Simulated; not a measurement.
## I(V) of Au(111) / 4.5 Å / 5 layers Re(0001) / 4.5 Å / Au(111)

The cell holds 27 atoms: 22 Au and 5 Re. Its edges and angles: a = 2.884 Å, b = 2.884 Å, c = 78.264 Å, α = 90.0°, β = 90.0°, γ = 120.0°. It derives from Au and Re. Regions: left lead, 11 atoms (11 Au); right lead, 11 atoms (11 Au); film, 5 atoms (5 Re). Vacuum lies along c.

| Quantity | Value |
| --- | --- |
| method | plane-wave DFT, PBE, PAW files; density and current solved under bias between two reservoirs (Landauer), atoms on ideal sites; PAW set soft_1 |
| program | unnamed code |
| settings of one run | cutoff 420 eV, 8×8×1 k-mesh, Fermi-Dirac occupations, smearing width 0.1 eV, lead face Au(111), film Re(0001), film layers 5, gap left 4.5 Å, gap right 4.5 Å, PAW set soft 1 |
| cost | 2 runs, 21 min in all on 4 threads of Arm Neoverse V1, shared host (the runs of this entry) |
| notes | The program’s warnings: xc potential rough in thin density. On every other k-point the current with the probe differs by up to 3.7 % (at 0.5 V), a sign, though no proof, that the mesh serves. Spin-orbit coupling is left out, which matters for Au and Re. |
| conductance at 0 V, with the probe | 5.6e13 S/m² |
| current density at 0.5 V, with the probe | 3.41e13 A/m² |
| voltage drop at 0.5 V, with the probe | 0.467 V |

With the voltage probe the junction passes 3.4e13 A/m² at 0.5 V and has a conductance of 5.6e13 S/m² at 0 V. With 0.052 G0 per surface cell the junction lies between tunnelling and contact.

[Hosts, paths, dates, database ids (printed as entryN), source tags and the programs' standing remarks are cut or masked in the printed files.]
